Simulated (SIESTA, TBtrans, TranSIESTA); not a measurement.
# Green-function transport: 7 atomic layers of AlAs(001), As-terminated, between Pd(100) leads (relaxed at zero bias, lead layers held), part 4 of 4

A study of how the conductance of 7 atomic layers of AlAs(001), As-terminated, between Pd(100) leads (relaxed at zero bias, lead layers held) changes with the level of theory. The current runs along the third cell vector; the first and last atoms are layers of the leads.

SIESTA 5.4.2, TranSIESTA 5.4.2 and TBtrans 5.4.2; PBE, numerical atomic orbitals (DZP), PseudoDojo norm-conserving files converted to PSML; other levels are named step by step (the session's first sound run).

So far, conductance (G₀): step 6 (T(E) at 0 V) 0.122; step 8 (case basis SZP, periodic cell) 0.114; step 10 (LDA PseudoDojo norm-conserving, case functional LDA, periodic …) 0.141.

In doubt: a PseudoDojo file used here is known to give poor structures and forces (steps 11, 12), which bears on pressures, cells, forces and phonons.

### Step 11. The junction at zero bias

This step: PBE, numerical atomic orbitals (DZP), PseudoDojo norm-conserving files converted to PSML; periodic run of the junction (SIESTA 5.4.2).

 The transverse mesh named in this case acts in the transmission step alone.

The input, DEV.fdf:

```
SystemLabel DEV
NumberOfAtoms 33
NumberOfSpecies 3
%block ChemicalSpeciesLabel
  1 46 Pd
  2 33 As
  3 13 Al
%endblock ChemicalSpeciesLabel
LatticeConstant 1.0 Ang
%block LatticeVectors
  3.940000 0.000000 0.000000
  0.000000 3.940000 0.000000
  0.000000 0.000000 36.023043
%endblock LatticeVectors
AtomicCoordinatesFormat Ang
%block AtomicCoordinatesAndAtomicSpecies
  0.000000 0.000000 0.985000 1
  1.970000 1.970000 0.985000 1
  1.970000 0.000000 2.955000 1
  0.000000 1.970000 2.955000 1
  0.000000 0.000000 4.925000 1
  1.970000 1.970000 4.925000 1
  1.970000 0.000000 6.895000 1
  0.000000 1.970000 6.895000 1
  0.000000 0.000000 8.900222 1
  1.970000 1.970000 8.850832 1
  1.970000 -0.000000 10.825780 1
  -0.000000 1.970000 10.943877 1
  0.000000 0.000000 12.526812 2
  1.970000 -0.000000 14.065698 3
  1.970000 1.970000 15.543297 2
  0.000000 1.970000 17.026045 3
  0.000000 -0.000000 18.509163 2
  1.970000 -0.000000 19.986962 3
  1.970000 1.970000 21.526813 2
  1.970000 -0.000000 23.229038 1
  -0.000000 1.970000 23.110844 1
  0.000000 0.000000 25.203311 1
  1.970000 1.970000 25.154498 1
  1.970000 0.000000 27.148916 1
  -0.000000 1.970000 27.163213 1
  0.000000 0.000000 29.128043 1
  1.970000 1.970000 29.128043 1
  1.970000 0.000000 31.098043 1
  0.000000 1.970000 31.098043 1
  0.000000 0.000000 33.068043 1
  1.970000 1.970000 33.068043 1
  1.970000 0.000000 35.038043 1
  0.000000 1.970000 35.038043 1
%endblock AtomicCoordinatesAndAtomicSpecies
XC.Functional GGA
XC.Authors PBE
PAO.BasisSize DZP
PAO.EnergyShift 0.01 Ry
PAO.SplitNorm 0.15
Mesh.Cutoff 300 Ry
ElectronicTemperature 300 K
Spin non-polarized
MaxSCFIterations 200
SCF.MustConverge true
SCF.DM.Tolerance 0.0001
SCF.H.Tolerance 0.001 eV
SCF.Mixer.Method Pulay
SCF.Mixer.Weight 0.05
SCF.Mixer.History 10
WriteMullikenPop 1
%block kgrid.MonkhorstPack
  8 0 0 0.0
  0 8 0 0.0
  0 0 2 0.0
%endblock kgrid.MonkhorstPack
%block TS.Elecs
  Left
  Right
%endblock TS.Elecs
%block TS.Elec.Left
  HS ELEC.TSHS
  DM-init bulk
  chemical-potential Left
  semi-inf-direction -A3
  electrode-position 1
  bulk true
  Eta 0.0001 eV
  Out-of-core true
  tbt.Out-of-core false
%endblock TS.Elec.Left
%block TS.Elec.Right
  HS ELEC.TSHS
  DM-init bulk
  chemical-potential Right
  semi-inf-direction +A3
  electrode-position end -1
  bulk true
  Eta 0.0001 eV
  Out-of-core true
  tbt.Out-of-core false
%endblock TS.Elec.Right
%block TS.ChemPots
  Left
  Right
%endblock TS.ChemPots
%block TS.ChemPot.Left
  mu V/2
  contour.eq
    begin
      C-Left
      T-Left
    end
%endblock TS.ChemPot.Left
%block TS.Contour.C-Left
  part circle
  from -110.0 eV + V/2 to -10 kT + V/2
  points 40
  method g-legendre
%endblock TS.Contour.C-Left
%block TS.Contour.T-Left
  part tail
  from prev to inf
  points 10
  method g-fermi
%endblock TS.Contour.T-Left
%block TS.ChemPot.Right
  mu -V/2
  contour.eq
    begin
      C-Right
      T-Right
    end
%endblock TS.ChemPot.Right
%block TS.Contour.C-Right
  part circle
  from -110.0 eV - V/2 to -10 kT - V/2
  points 40
  method g-legendre
%endblock TS.Contour.C-Right
%block TS.Contour.T-Right
  part tail
  from prev to inf
  points 10
  method g-fermi
%endblock TS.Contour.T-Right
TS.Elecs.Neglect.Principal true
TS.Contours.Eq.Pole 2.5 eV
%block TS.Contours.nEq
  neq
%endblock TS.Contours.nEq
%block TS.Contour.nEq.neq
  part line
  from -|V|/2 - 5 kT to |V|/2 + 5 kT
  delta 0.02 eV
  method mid-rule
%endblock TS.Contour.nEq.neq
Diag.ParallelOverK true
SaveElectrostaticPotential true
DM.UseSaveDM true
SolutionMethod diagon
TS.HS.Save true
```

The run is started by

```console
$ OMP_NUM_THREADS=1 mpirun -n 4 siesta DEV.fdf > dense.scf0.out
```

The log of the run:

```text
[...]
initatomlists: Number of atoms, orbitals, and projectors:     33   605   594
siesta: k-grid: Number of k-points = 77
Attempting to read DM from file... Failed...
InitMesh: MESH = 48 x 48 x 384 = 884736
[...]
iscf     Eharris(eV)        E_KS(eV)     FreeEng(eV)     dDmax    Ef(eV) dHmax(eV)
[...]
scf:   31  -107563.810723  -107563.810726  -107563.942217  0.000025 -5.045220  0.004481
   scf:   32  -107563.810740  -107563.810733  -107563.942218  0.000058 -5.045182  0.001254
   scf:   33  -107563.810736  -107563.810735  -107563.942219  0.000019 -5.045161  0.001195
   scf:   34  -107563.810731  -107563.810733  -107563.942219  0.000025 -5.045154  0.000369
[...]
SCF Convergence by DM+H criterion
max |DM_out - DM_in|         :     0.0000252788
max |H_out - H_in|      (eV) :     0.0003692425
SCF cycle converged after 34 iterations
siesta:         Total = -107563.810733
siesta:         Fermi =      -5.045154
Job completed
```

Elapsed: 11 min, on 4 MPI ranks of Arm Neoverse V1, shared host; peak memory 1.6 GiB.

Counted from each run's Fermi level, the end layer's on-site energies lie 0.013 eV from those of the bulk electrode, a small step on average.

### Step 12. T(E) at 0 V (run 3)

This step: PBE, numerical atomic orbitals (DZP), PseudoDojo norm-conserving files converted to PSML; Hamiltonian of the periodic cell between leads' self-energies (TBtrans 5.4.2).

The input, TBT.fdf:

```
TS.Voltage 0 eV
TBT.HS DEV.TSHS
%block TBT.k
  28 0 0 0.0
  0 28 0 0.0
  0 0 1 0.0
%endblock TBT.k
%block TBT.Contour.line
  from -0.62 eV to 0.62 eV
  delta 0.04 eV
  method mid-rule
%endblock TBT.Contour.line
TBT.T.Bulk true
TBT.DOS.Gf true
TBT.T.Eig 0
TBT.Elecs.Eta 0.0001 eV
%include DEV.fdf
```

The run is started by

```console
$ OMP_NUM_THREADS=1 mpirun -n 4 tbtrans TBT.fdf > dense.tbt0.out
```

The log of the run:

```text
[set-up: chosen lines alone; mixer, timer, moment and ruler lines and repeats of a warning are left out throughout]
                           *  WELCOME TO TBtrans  *
reinit: Reading from file TBT.fdf
reinit: System Label: DEV
tbt: Number of transport k-points = 394
tbt: Electronic temperature (reference)             =  300.0000 K
tbt: No applied bias
tbt:           >> Electrodes <<
tbt: >> Left
tbt:   Chemical shift                               =    0.000000 eV
tbt:   Electronic temperature                       =  300.000000 K
[...]
tbt:   Electronic temperature                       =  300.000000 K
tbt:   Electrode self-energy imaginary Eta          =  0.1000E-03 eV
ts:              >> TBtrans contour <<
 Left principal cell is perfect!
 Right principal cell is perfect!
Region (17): [A]-device
  [ 9 -- 25 ]
  [ 1 -- 8 ]
  [ 9 -- 14 ]
  [ 26 -- 33 ]
  [ 19 -- 25 ]
Region (3): [TRI] device region
tbt: [memory] sum of electrode and sparse: 14.718 MB
tbt: Estimated file size of DEV.TBT.nc: 28.347 MB
[...]
Currents (ensure entire Fermi function window):
Left -> Right, V [V] / I [A]:  0.00000     V /  0.00000     A
Left -> Right, V [V] / P [W]:  0.00000     V /  0.00000     W
```

Wall time 19 min (4 MPI ranks); peak memory 0.25 GiB.

One spin. Table of transmission by energy, zero at the Fermi level:

```
energy (eV)  transmission
     -0.600        0.0788
     -0.560        0.0827
     -0.520        0.0868
     -0.480        0.0882
     -0.440        0.0911
     -0.400        0.0976
     -0.360         0.104
     -0.320         0.116
     -0.280         0.131
     -0.240         0.142
     -0.200         0.145
     -0.160         0.145
     -0.120         0.141
     -0.080         0.147
     -0.040         0.128
      0.000         0.126
      0.040         0.115
      0.080         0.111
      0.120         0.109
      0.160         0.103
      0.200        0.0989
      0.240         0.104
      0.280        0.0682
      0.320        0.0689
      0.360        0.0700
      0.400        0.0672
      0.440        0.0688
      0.480        0.0793
      0.520        0.0798
      0.560        0.0715
      0.600        0.0724
```

The conductance is 0.124 G0, 2.2 % over that of the case periodic cell. Per area that is a resistance of 0.0161 Ω µm².

### Step 13. Levels compared

This step: transmission of one junction over levels of basis, functional and code, with cost (SIESTA post-processed).

The levels are set side by side. They share one geometry, unless a row names other leads, so they differ by the settings that each row names.

Times from shared hosts; unsound rungs are left out. Ladder, by row:

```
                                 level  program  T at E_F, sum over listed spins  conductance (G0)  r.m.s. of T(E) from the first row  core-minutes, all zero-bias steps
                         periodic cell  TBtrans                           0.1253            0.1216                                  0                              67.19
              basis SZP, periodic cell  TBtrans                           0.1112            0.1138                            0.01164                              25.06
         functional LDA, periodic cell  TBtrans                           0.1508            0.1409                            0.01166                              66.27
periodic cell, transverse k mesh 28×28  TBtrans                           0.1259            0.1242                            0.01171                              123.3
```

1e-10 stands for smaller values and for energies where a level's lead has no channel. Table of transmission by energy, zero at the Fermi level:

```
energy (eV)  periodic cell  basis SZP, periodic cell  functional LDA, periodic cell  periodic cell, transverse k mesh …
     -0.600         0.0836                    0.0894                         0.0899                              0.0788
     -0.520         0.0884                    0.0960                         0.0897                              0.0868
     -0.440         0.0916                     0.104                         0.0988                              0.0911
     -0.360          0.103                     0.110                          0.111                               0.104
     -0.320          0.129                     0.141                          0.140                               0.116
     -0.240          0.120                     0.138                          0.126                               0.142
     -0.200          0.161                     0.152                          0.169                               0.145
     -0.160          0.155                     0.154                          0.168                               0.145
     -0.080          0.151                     0.116                          0.152                               0.147
      0.000          0.125                     0.111                          0.151                               0.126
      0.080          0.114                     0.108                          0.129                               0.111
      0.160          0.117                     0.112                          0.134                               0.103
      0.240         0.0764                    0.0697                         0.0862                               0.104
      0.360         0.0523                    0.0472                         0.0596                              0.0700
      0.440         0.0755                    0.0577                         0.0876                              0.0688
      0.520          0.103                    0.0975                          0.115                              0.0798
      0.600         0.0712                    0.0846                         0.0739                              0.0724
```

### Step 14. What came out

| Item | Value |
| --- | --- |
| conductance, periodic cell | 0.122 G₀ |
| conductance, basis SZP, periodic cell | 0.114 G₀ |
| conductance, functional LDA, periodic cell | 0.141 G₀ |
| conductance, periodic cell, transverse k mesh 28×28 | 0.124 G₀ |
| largest force component left on a free atom in the relaxation shown, at its settings | 0.0700 eV/Å |

**Reading.** The conductance is 0.122 G0 by periodic cell and spans 0.114 (basis SZP, periodic cell) to 0.141 G0 (functional LDA, periodic cell) over the 4 levels of the ladder counted here; side tests aren't counted. So the choice matters moderately. In the case periodic cell the junction passes 3.8 % of what the lead's channels allow. Among rungs that give a conductance the cost spans 25 to 123 core-minutes on shared hosts, where costs within about 30 % count as alike and the number of cycles enters too; among the ladder's rungs the cheapest within 10 % of the conductance by periodic cell is basis SZP, periodic cell, a match at the Fermi level that need not hold over the whole curve. In the case periodic cell T(E) doesn't run one way near the Fermi level; it lies from 0.11 to 0.15 within 0.08 eV. T(E) is not on one transverse mesh throughout (14×14 and 28×28), so differences between cases hold the meshes' errors too. The barrier is strained to the lead's lattice, with one termination and registry; semilocal functionals give it too small a gap. Of the session's 16 records, 4 are not shown: repeated electrode runs and relaxations, cycles of the same form as earlier ones, some side tests of settings, or summaries that rest on unsound runs.

[Logs are printed without paths, hosts, clocks, repeated set-up lines and the standing remarks that a program may print on its own settings, such as how far it seeks lower states.]

[Hosts, paths, dates, database ids (printed as entryN), source tags and the programs' standing remarks are cut or masked in the printed files.]

[The hand estimate by Mott's formula is printed only where it lies within 25 % of the full integral.]
